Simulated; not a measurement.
# Calculated records

LiCuB2O4 (built on the sites of a database entry of LiBO2): relaxing the cell for a phonon run. It takes space group I-4 (No. 82, tetragonal). Conventional cell: a = 4.181 Å, b = 4.181 Å, c = 6.743 Å, α = 90.00°, β = 90.00°, γ = 90.00°. Nearest to Cu lie 4 O at 2.00 Å. Li has 4 O at 1.98 Å nearest. B has 4 O at 1.48 Å nearest. Nearest to O lie 2 B at 1.48 Å and 1 Li at 1.98 Å and 1 Cu at 2.00 Å. Farther neighbours and most contacts between anions are not listed. The calculation used DFT LDA, scalar-relativistic, plane waves, PAW, with cutoff 420 eV, 8×8×8 k-mesh, fixed occupations in one of its runs. The space group after relaxation (within 0.01 Å) is I-4, the lattice constant a is 4.181 Å and the lattice constant b is 4.181 Å. The lattice constant c is 6.743 Å and the volume per atom is 7.37 Å³. The gap on the k-mesh is 2.50 eV. It took 4 runs, 9.2 s in all on 8 threads of AMD EPYC 9R45, shared host (the runs of this entry). The largest force component left is 0.91 meV/Å and the pressure is 0.005 GPa, within the tolerances set. The cell now holds 7.37 Å³/atom. The relaxation keeps the symmetry of its start, so it says nothing on stability against lower symmetry. The structure was built from a prototype and need not be the compound's stable phase. The starting cell was built on a prototype and not taken from a measurement, so the phase need not exist.

```
Cu Li B O
1.0
    -2.09040    2.09040    3.37132
     2.09040   -2.09040    3.37132
     2.09040    2.09040   -3.37132
Cu Li B O
1 1 2 4
Direct
  0.25000 0.75000 0.50000
  0.50000 0.50000 0.00000
  0.75000 0.25000 0.50000
  0.00000 0.00000 0.00000
  0.72858 0.62345 0.59847
  0.37655 0.97502 0.10513
  0.86989 0.27142 0.89487
  0.02498 0.13011 0.40153
```

[Logs are printed without paths, hosts, clocks, repeated set-up lines and the standing remarks that a program may print on its own settings, such as how far it seeks lower states.]

[Hosts, paths, dates, database ids (printed as entryN), source tags and the programs' standing remarks are cut or masked in the printed files.]
